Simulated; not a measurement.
# KVSe3 (model cell, started as cubic perovskite with V in the octahedra): a soft mode frozen in

Wanted: the energy along a soft mode of KVSe3 (model cell, started as cubic perovskite with V in the octahedra) and the structure at the end.

Main program and level: unnamed code; DFT PBEsol, scalar-relativistic, plane waves, PAW; PAW set soft_1.

Report form: the programs' logs are mostly left out.

The structure was built from a prototype and need not be the compound's stable phase.

### 1. The starting structure

It takes space group Pm-3m (No. 221, cubic). Conventional cell: a = 4.859 Å, b = 4.859 Å, c = 4.859 Å, α = 90.00°, β = 90.00°, γ = 90.00°. Nearest to K lie 12 Se at 3.44 Å. V has 6 Se at 2.43 Å nearest. Se has 2 V at 2.43 Å and 4 K at 3.44 Å nearest. Farther neighbours and most contacts between anions are not listed.

### 2. The dispersion

The cell comes from relaxations at this level that are not shown. Stability and thermal properties need the whole zone. Linear response on a 2×2×2 q mesh gives force constants as far as a supercell of that size would.

Contents of input.yaml:

```yaml
crystal:
  lattice:
    - [4.8592117424, 0.0, 0.0]
    - [0.0, 4.8592117424, 0.0]
    - [0.0, 0.0, 4.8592117424]
  atoms:
    - { symbol: K, position: [0.0, 0.0, 0.0] }
    - { symbol: V, position: [0.5, 0.5, 0.5] }
    - { symbol: Se, position: [0.5, 0.5, 0.0] }
    - { symbol: Se, position: [0.5, 0.0, 0.5] }
    - { symbol: Se, position: [0.0, 0.5, 0.5] }
kpoints:
  mp_grid: { grid: [8, 8, 8] }
hamiltonian:
  xc: pbesol
  pseudopotentials: { kind: paw, paw: { folder: soft_1 }, xc_functional: pbe }
scf:
  occupations: { method: methfessel_paxton, width: 0.2 }
output:
  eigenvalues: true
phonons:
  method: dfpt
  qmesh: [2, 2, 2]
  temperatures: { t_max: 1000, t_step: 50 }
  qpath:
    path:
      - [[0.0, 0.0, 0.0], [0.0, 0.5, 0.0], [0.5, 0.5, 0.0], [0.0, 0.0, 0.0], [0.5, 0.5, 0.5], [0.0, 0.5, 0.0]]
      - [[0.5, 0.5, 0.5], [0.5, 0.5, 0.0]]
    npoints: 10
```

On the command line:

```
$ dft run input.yaml --threads 8 --pin off --max-ram 16384MiB --backend cpu --events-out ev --progress --plain --runs-dir out
```

Elapsed: 3.4 min, on 8 threads of Arm Neoverse V2, shared host; peak memory 1.9 GiB.

This step gave:

```yaml
volume_per_atom: 22.95 Å³
gap_on_the_k_mesh: 0 eV
sum_rule_residual_before_enforcement: 4.70e-5 eV/Å²
lowest_frequency_on_the_path: -105.6 cm⁻¹
point_group: m-3m
highest_frequency_on_the_path_or_at_a_solved_wavevector: 256.4 cm⁻¹
highest_optical_mode_at_the_zone_centre_no_lo_to_term: 210.8 cm⁻¹
lowest_optical_zone_centre_mode: -105.7 cm⁻¹
lowest_mode_on_the_q_mesh_acoustic_modes_at_gamma_apart: -105.7 cm⁻¹
```

Frequencies (cm⁻¹) solved at each irreducible wavevector; negative means imaginary. Frequencies by wavevector, by row:

```tsv
q in reciprocal lattice units	star	mode 1	mode 2	mode 3	mode 4	mode 13	mode 14	mode 15
0 0 0	1	-105.7	-105.7	-105.7	0	210.8	210.8	210.8
0 0 -0.5	3	-100.3	-100.3	47.8	47.8	201.7	201.7	211.5
0 -0.5 -0.5	3	-99.2	40.3	62	62	148.1	190.8	234.7
-0.5 -0.5 -0.5	1	-80.5	-80.5	40.4	40.4	146.7	146.7	256.4
```

Interpolated from a 2×2×2 q mesh. Phonon branches along the path, in cm⁻¹:

```tsv
point	branch 1	branch 2	branch 3	branch 4	branch 12	branch 13	branch 14	branch 15
Γ	-106	-106	-106	0	107	211	211	211
halfway	-102	-102	-28	32	110	207	207	212
X	-100	-100	48	48	147	202	202	212
halfway	-99	30	48	50	148	156	197	231
M	-99	40	62	62	148	148	191	235
halfway	-99	-23	27	48	116	180	203	227
Γ	-106	-106	-106	0	107	211	211	211
halfway	19	19	35	35	119	171	171	242
R	-80	-80	40	40	147	147	147	256
halfway	-24	-1	43	50	141	145	157	248
X	-100	-100	48	48	147	202	202	212
jump to R	-80	-80	40	40	147	147	147	256
halfway	-48	13	40	53	142	144	144	252
M	-99	40	62	62	148	148	191	235
```

Symmetry leaves 4 wavevectors to solve. The lowest mode among them, the acoustic zeros apart, lies at Γ and is imaginary, 105.7i cm⁻¹, so the energy falls along it.

### 3. The mode frozen in, largest atomic shift 0 Å

The mode followed lies at q = (0, 0, -0.5) with frequency 100.3i cm⁻¹ and is 2-fold degenerate, one of the unstable modes though not the softest. At small amplitude the distorted cell has space group no. 51 by a symmetry search on the positions. The undistorted cell that holds it gives the zero of energy on the same k mesh.

System of this step: KVSe3 (model cell, started as cubic perovskite with V in the octahedra). Symmetry: Pm-3m, No. 221, cubic system. Conventional cell: a = 4.859 Å, b = 4.859 Å, c = 4.859 Å, α = 90.00°, β = 90.00°, γ = 90.00°. Nearest to K lie 12 Se at 3.44 Å. Nearest to V lie 6 Se at 2.43 Å. Nearest to Se lie 2 V at 2.43 Å and 4 K at 3.44 Å. Se has 2 V at 2.43 Å and 4 K at 3.44 Å nearest. Farther neighbours and most contacts between anions are not listed.

Contents of input.yaml:

```yaml
crystal:
  lattice:
    - [4.8592117424, 0.0, 0.0]
    - [0.0, 4.8592117424, 0.0]
    - [0.0, 0.0, 9.7184234848]
  atoms:
    - { symbol: K, position: [0.0, 0.0, 0.0] }
    - { symbol: K, position: [0.0, 0.0, 0.5] }
    - { symbol: V, position: [0.5, 0.5, 0.25] }
    - { symbol: V, position: [0.5, 0.5, 0.75] }
    - { symbol: Se, position: [0.5, 0.5, 0.0] }
    - { symbol: Se, position: [0.5, 0.5, 0.5] }
    - { symbol: Se, position: [0.5, 0.0, 0.25] }
    - { symbol: Se, position: [0.5, 0.0, 0.75] }
    - { symbol: Se, position: [0.0, 0.5, 0.25] }
    - { symbol: Se, position: [0.0, 0.5, 0.75] }
kpoints:
  mp_grid: { grid: [8, 8, 4] }
hamiltonian:
  xc: pbesol
  pseudopotentials: { kind: paw, paw: { folder: soft_1 }, xc_functional: pbe }
scf:
  occupations: { method: methfessel_paxton, width: 0.2 }
output:
  forces: true
  stress: true
  eigenvalues: true
```

Wall time 6 s (8 threads); peak memory 1.4 GiB.

Numbers from this step:

```
pressure                         : 8.63e-4 GPa
energy from the undistorted cell : 0 meV/atom
```

The run ends at a pressure of 0.00 GPa.

### 4. The mode frozen in, largest atomic shift 0.22 Å

The atoms are moved along the unstable eigenvector, the largest shift by 0.22 Å, with the cell fixed.

input.yaml, the sections that differ from step 3:

```yaml
crystal:
  lattice:
    - [4.8592117424, 0.0, 0.0]
    - [0.0, 4.8592117424, 0.0]
    - [0.0, 0.0, 9.7184234848]
  atoms:
    - { symbol: K, position: [0.0, 0.0, 0.0] }
    - { symbol: K, position: [0.0, 0.0, 0.5] }
    - { symbol: V, position: [0.5, 0.545274833, 0.25] }
    - { symbol: V, position: [0.5, 0.454725167, 0.75] }
    - { symbol: Se, position: [0.5, 0.5, 0.0] }
    - { symbol: Se, position: [0.5, 0.5, 0.5] }
    - { symbol: Se, position: [0.5, 0.0105020863, 0.25] }
    - { symbol: Se, position: [0.5, -0.0105020863, 0.75] }
    - { symbol: Se, position: [0.0, 0.4867115883, 0.25] }
    - { symbol: Se, position: [0.0, 0.5132884117, 0.75] }
# kpoints, hamiltonian, scf, output: as in step 3
```

Run time: 11 s. Hardware: 8 threads; peak memory 1.7 GiB; 85 s of CPU time.

Numbers from this step:

```
pressure                         : 0.5641 GPa
energy from the undistorted cell : -5.36 meV/atom
```

The energy, extrapolated to zero smearing, is -5.36 meV/atom against the undistorted cell.

The run ends at a pressure of 0.56 GPa, with forces up to 0.35 eV/Å.

### 5. Energy along the mode, all amplitudes (two of the runs are shown above)

An imaginary frequency means negative curvature, so the energy should fall and then rise again as anharmonic terms take over.

Numbers from this step:

- depth at the lowest point sampled: 5.36 meV/atom
- largest atomic shift at that point: 0.22 Å

The energy from the parent by largest atomic shift:

```tsv
largest atomic shift (Å)	energy from the parent (meV/atom)
0.000	0
0.040	-0.326
0.080	-1.24
0.140	-3.23
0.220	-5.36
0.320	-5.34
0.450	14.2
```

Displacement at unit largest shift by atom:

```tsv
atom	x (Å)	y (Å)	z (Å)	size
K1	0.00	0.00	0.00	0.00
K2	0.00	0.00	0.00	0.00
V3	0.00	1.00	0.00	1.00
V4	0.00	-1.00	0.00	1.00
Se5	0.00	0.00	0.00	0.00
Se6	0.00	0.00	0.00	0.00
Se7	0.00	0.23	0.00	0.23
Se8	0.00	-0.23	0.00	0.23
Se9	0.00	-0.29	0.00	0.29
Se10	0.00	0.29	0.00	0.29
```

The lowest of the steps tried is at 0.22 Å, 5.36 meV/atom below the parent; the bottom of the well need not coincide with a step.

### 6. Relaxation from the frozen mode

Starting from the lowest point found, all atoms and the cell are let go, so that strain and other modes of the same symmetry can join in.

input.yaml: that of step 4 with these lines changed.

```diff
@@ -27 +27,6 @@
   eigenvalues: true
+relax:
+  adjacent_minimum: "off"
+  f_tol: 0.002
+  max_steps: 120
+  cell: { stress_tol: 0.03 }
```

Elapsed: 2.7 min, on 8 threads; peak memory 1.8 GiB; 21 min of CPU time.

Relaxation path:

```tsv
step	energy less that of the first step (eV)	largest force component (eV/Å)	pressure (GPa)	volume (Å³)
1	0.0000	0.3549	0.56	229.47
2	-0.0470	0.3069	0.00	230.07
3	-0.0618	0.3290	-0.14	230.79
4	-0.1502	0.2183	0.04	233.91
5	-0.2418	0.1632	0.57	235.37
6	-0.2868	0.6214	0.66	241.59
7	-0.3073	0.1190	-0.52	247.91
8	-0.3135	0.0062	0.01	244.88
9	-0.3135	0.0019	0.00	244.85
10*	-0.3358	0.0069	0.14	244.85
11	-0.3398	0.0402	0.05	246.98
12	-0.3400	0.0017	0.00	247.49
13	-0.3400	0.0011	-0.01	247.59
14	-0.3400	0.0002	0.00	247.59
15*	-0.3405	0.0002	0.00	247.59
```

Relaxation steps marked * repeat the geometry before them on a plane-wave basis chosen anew for their cell, so energy and pressure can jump there.

The run keeps the 8 symmetry operations that it works with, so distortions that break them were not tested.

```tsv
cell as run	before	after	change
a (Å)	4.859	4.630	-4.7 %
b (Å)	4.859	5.723	+17.8 %
c (Å)	9.718	9.345	-3.8 %
volume (Å³/atom)	22.95	24.76	+7.9 %
```

The atoms that moved most (Å, as changes of fractional coordinates times the final cell):

```tsv
atom	dx	dy	dz	length
V4	0.000	-0.298	0.000	0.298
V3	0.000	0.298	0.000	0.298
Se7	0.000	-0.148	0.000	0.148
Se8	0.000	0.148	0.000	0.148
Se10	0.000	0.111	0.000	0.111
Se9	0.000	-0.111	0.000	0.111
```

This step gave:

```
pressure        : -0.002982 GPa
volume per atom : 24.76 Å³
```

The distorted start has space group Pmma; the relaxation ends in Pmma.

### 7. The new phase in its own primitive cell

The relaxed structure is symmetrised, reduced to its primitive cell and relaxed tightly, as its phonons need.

input.yaml, the sections that differ from step 6:

```yaml
crystal:
  lattice:
    - [9.3448261911, 0.0, 0.0]
    - [0.0, 4.6299372303, 0.0]
    - [0.0, 0.0, 5.7225003072]
  atoms:
    - { symbol: K, position: [0.0, 0.0, 0.0] }
    - { symbol: K, position: [0.5, 0.0, 0.0] }
    - { symbol: V, position: [0.25, 0.5, 0.5973853632] }
    - { symbol: V, position: [0.75, 0.5, 0.4026146368] }
    - { symbol: Se, position: [0.0, 0.5, 0.5] }
    - { symbol: Se, position: [0.5, 0.5, 0.5] }
    - { symbol: Se, position: [0.25, 0.5, 0.9846522484] }
    - { symbol: Se, position: [0.75, 0.5, 0.0153477516] }
    - { symbol: Se, position: [0.25, 0.0, 0.4672476911] }
    - { symbol: Se, position: [0.75, 0.0, 0.5327523089] }
kpoints:
  mp_grid: { grid: [4, 8, 6] }
relax:
  adjacent_minimum: "off"
  f_tol: 0.001
  max_steps: 60
  cell: { stress_tol: 0.01 }
# hamiltonian, scf, output: as in step 6
```

The job ended after 49 s (8 threads; peak memory 1.7 GiB).

Little changed from the start: no atom moved by 0.005 Å and no cell edge by 0.1 %.

Numbers from this step:

```yaml
pressure: -3.62e-4 GPa
volume_per_atom: 24.75 Å³
```

The largest force component left is 0.57 meV/Å and the pressure is 0.000 GPa, within the tolerances set. The cell now holds 24.75 Å³/atom.

### 8. Modes of the new phase, k-mesh 4×8×6

A relaxed structure may still be a saddle point, so its zone-centre modes are computed. No field response is asked, since the mesh shows no gap.

input.yaml, the sections that differ from step 7:

```yaml
crystal:
  lattice:
    - [9.3475204991, 0.0, 0.0]
    - [0.0, 4.6297307677, 0.0]
    - [0.0, 0.0, 5.7189002632]
  atoms:
    - { symbol: K, position: [0.0, 0.0, 0.0] }
    - { symbol: K, position: [0.5, 0.0, 0.0] }
    - { symbol: V, position: [0.25, 0.5, 0.5970677654] }
    - { symbol: V, position: [0.75, 0.5, 0.4029322346] }
    - { symbol: Se, position: [0.0, 0.5, 0.5] }
    - { symbol: Se, position: [0.5, 0.5, 0.5] }
    - { symbol: Se, position: [0.25, 0.5, 0.9845730133] }
    - { symbol: Se, position: [0.75, 0.5, 0.0154269867] }
    - { symbol: Se, position: [0.25, 0.0, 0.4667244869] }
    - { symbol: Se, position: [0.75, 0.0, 0.5332755131] }
output:
  eigenvalues: true
phonons:
  method: dfpt
# kpoints, hamiltonian, scf: as in step 7
# relax: removed
```

Elapsed: 7.4 min, on 8 threads; peak memory 4.9 GiB.

This step gave:

| Property | Result |
| --- | --- |
| sum-rule residual before enforcement | 5.37e-5 eV/Å² |
| point group | mmm |
| highest optical mode at the zone centre (no LO-TO term) | 361.5 cm⁻¹ |
| lowest optical zone-centre mode | -116.7 cm⁻¹ |

Patterns of degenerate modes are one choice out of their space. Modes at Γ, with each element's share of the kinetic energy (negative means imaginary):

```tsv
mode	frequency (cm⁻¹)	symmetry	K %	V %	Se %
1	-116.7	B3u	1	42	57
2	-77.2	B2u	1	28	71
3	-24.6	B3g	0	54	46
4	0.0	acoustic	12	16	72
5	0.0	acoustic	12	16	72
6	0.0	acoustic	12	16	72
7	28.4	B3u	10	0	90
8	40.8	B2g	0	2	98
9	53.9	Ag	0	11	89
10	55.6	B1u	5	2	93
11	60.9	B3u	96	1	4
12	62.2	B1u	82	2	16
13	67.5	Au	0	0	100
14	79.4	B2u	30	23	47
15	93.6	B2g	0	2	98
16	98.8	B3u	29	18	53
17	100.0	B3g	0	9	91
18	104.4	B1u	26	14	59
19	105.5	Au	100	0	0
20	124.0	B1u	74	2	24
21	126.3	Ag	0	23	77
22	129.3	B2u	57	1	42
23	136.9	B3u	52	2	45
24	219.7	B1u	0	1	99
25	220.4	B2g	0	96	4
26	221.1	B3u	0	21	79
27	224.3	B3g	0	38	62
28	233.9	B2u	0	33	67
29	353.2	B1u	1	63	36
30	361.5	Ag	0	65	35
```

Displacements in mode 1 (-116.7 cm⁻¹), the largest set to 1:
```
K1  -0.01  0.00  0.16
K2  -0.01  0.00 -0.16
V3  -1.00  0.00  0.00
V4  -1.00  0.00  0.00
Se5 -0.13  0.00  0.39
Se6 -0.13  0.00 -0.39
Se7 -0.06  0.00  0.00
Se8 -0.06  0.00  0.00
Se9  0.84  0.00  0.00
Se10 0.84  0.00  0.00
```

Displacements in mode 15 (93.6 cm⁻¹), the largest set to 1:
```
K1   0.00  0.00  0.00
K2   0.00  0.00  0.00
V3  -0.19  0.00  0.00
V4   0.19  0.00  0.00
Se5  0.00  0.00  0.00
Se6  0.00  0.00  0.00
Se7 -1.00  0.00  0.00
Se8  1.00  0.00  0.00
Se9 -0.28  0.00  0.00
Se10 0.28  0.00  0.00
```

Before it was imposed, the acoustic sum rule was missed by 5.4e-5 eV/Å². Small misses are needed for a sound result but don't prove that mesh and cutoff are converged. The lowest optical mode is imaginary, 116.7i cm⁻¹, so the energy falls along it.

### 9. The phases reached

The phases reached along the modes that were followed are set side by side.

Energies are those of the first relaxation, on the mesh of the frozen mode; space group, volume and gap are those of the last relaxation. Phases, by row:

```tsv
mode frozen in	space group	energy from parent (meV/atom)	volume (Å³/atom)	gap on mesh (eV)	lowest zone-centre optical mode (cm⁻¹)	largest shift (Å)
parent	Pm-3m	0	22.95	0	–	–
q = (0, 0, 0), 106i cm⁻¹	P4mm	-55.66	24.63	0	-77.4	0.547
q = (0, 0, 0), 106i cm⁻¹	R3m	-37.33	23.85	0	-66.2	0.478
q = (0, 0, -0.5), 100i cm⁻¹	P2_1/m	-45.61	24.98	0	-57.6	0.675
q = (0, 0, -0.5), 100i cm⁻¹	Pmma	-40.14	24.75	0	-116.7	0.557
```

### 10. Outcome

```yaml
unstable_mode_of_the_parent: q = (0, 0, -0.5), 100i cm⁻¹
depth_at_the_lowest_point_sampled: 5.36 meV/atom
largest_atomic_shift_at_that_point: 0.22 Å
space_group_reached_within_0p01_a: Pmma
energy_gained_over_the_parent_first_relaxation_on_the_mesh_of_the_frozen_mode: 40.1 meV/atom
volume_per_atom_phase_reached: 24.7 Å³
lowest_optical_zone_centre_mode_phase_reached: -117 cm⁻¹
highest_optical_mode_at_the_zone_centre_no_lo_to_term_phase_reached: 361 cm⁻¹
```

**Reading.** Along this mode the structure falls into Pmma, 40.1 meV/atom below the parent. At the parent's cell the well is 5.36 meV/atom deep on the steps tried, with its lowest point at a shift of 0.22 Å. Relaxing atoms and cell changes the gain by +34.78 meV/atom against the lowest step (energies at zero smearing). Most of the total comes from this relaxation. The new phase still has an imaginary mode at the zone centre of its cell, so it is a saddle point on the way to a lower structure. Of the 4 patterns followed to their end from this parent, this one ends 15.5 meV/atom above the lowest, P4mm. Each path keeps the symmetry of its pattern, so a lower phase may lie along a pattern not tried. With no gap, or one that is small against the smearing, the frequencies hang on the k mesh and the smearing, most of all near Kohn anomalies. The phonon runs are without spin polarisation, although V often carries a moment. The PAW files were made for PBE and serve the other functionals too. A phonon run warned that its eigensolver left some bands unconverged in a pass. The starting cell was built on a prototype and not taken from a measurement, so the phase need not exist.

[Logs are printed without paths, hosts, clocks, repeated set-up lines and the standing remarks that a program may print on its own settings, such as how far it seeks lower states.]

[Hosts, paths, dates, database ids (printed as entryN), source tags and the programs' standing remarks are cut or masked in the printed files.]
